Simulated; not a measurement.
The compound is MoCl2 (1T sheet).

The cell holds 3 atoms: 1 Mo and 2 Cl. Its edges and angles: a = 3.178 Å, b = 3.178 Å, c = 30.112 Å, α = 90.0°, β = 90.0°, γ = 120.0°. Vacuum lies along c.

```
Mo Cl
1.0
     0.00000    2.24746    2.24746
     2.24746   -2.24746    0.00000
    17.38504   17.38504  -17.38504
Mo Cl
1 2
Direct
  0.00000 0.00000 0.31808
  0.33333 0.66667 0.37405
  0.66667 0.33333 0.26211
```

The structure was relaxed with PBE. The structure was generated from a model, not taken from a measurement. The runs that relaxed it are not among those shown. The program's search for lower electronic states was switched off, so nothing shows that the state found is the lowest. PAW set soft_2, made with PBE.

A constrained-RPA run (non-magnetic PBE; Mo t2g + anion p, bands v8 to c1, 6×6×1 mesh, medium accuracy) builds 9 functions on bands 9.5 eV wide, with 16.0 electrons in the window. The bare on-site interaction is 12.0 eV and the bare J 0.46 eV.

Estimate U, U′ and J.

On the Mo t2g shell, U = 3.45 eV (29 % of the bare value), U′ = 2.77 eV, J = 0.31 eV.

The parent state is non-magnetic and the interaction static (zero frequency); U depends on the window and the orbitals, so it belongs to this model alone. A window that holds the anion p bands defines a model with explicit ligands; its U belongs to that model and is not the U of DFT+U.

Cost of the run (SCF and constrained RPA, PBE, MoCl2, 3 atoms, k-mesh 12×12×1, cutoff 420 eV, screening k-mesh 6×6×1): 1.8 min of wall time on 8 threads of Arm Neoverse V2, shared host.

[Paths, hosts, dates, memory and timing lines, banners, echoed tables and standing remarks are left out of the program output.]

[Logs are printed without paths, hosts, clocks, repeated set-up lines and the standing remarks that a program may print on its own settings, such as how far it seeks lower states.]

[Runs of the session that timed out or met a known fault of the program may be left out.]

[Hosts, paths, dates, database ids (printed as entryN), source tags and the programs' standing remarks are cut or masked in the printed files.]
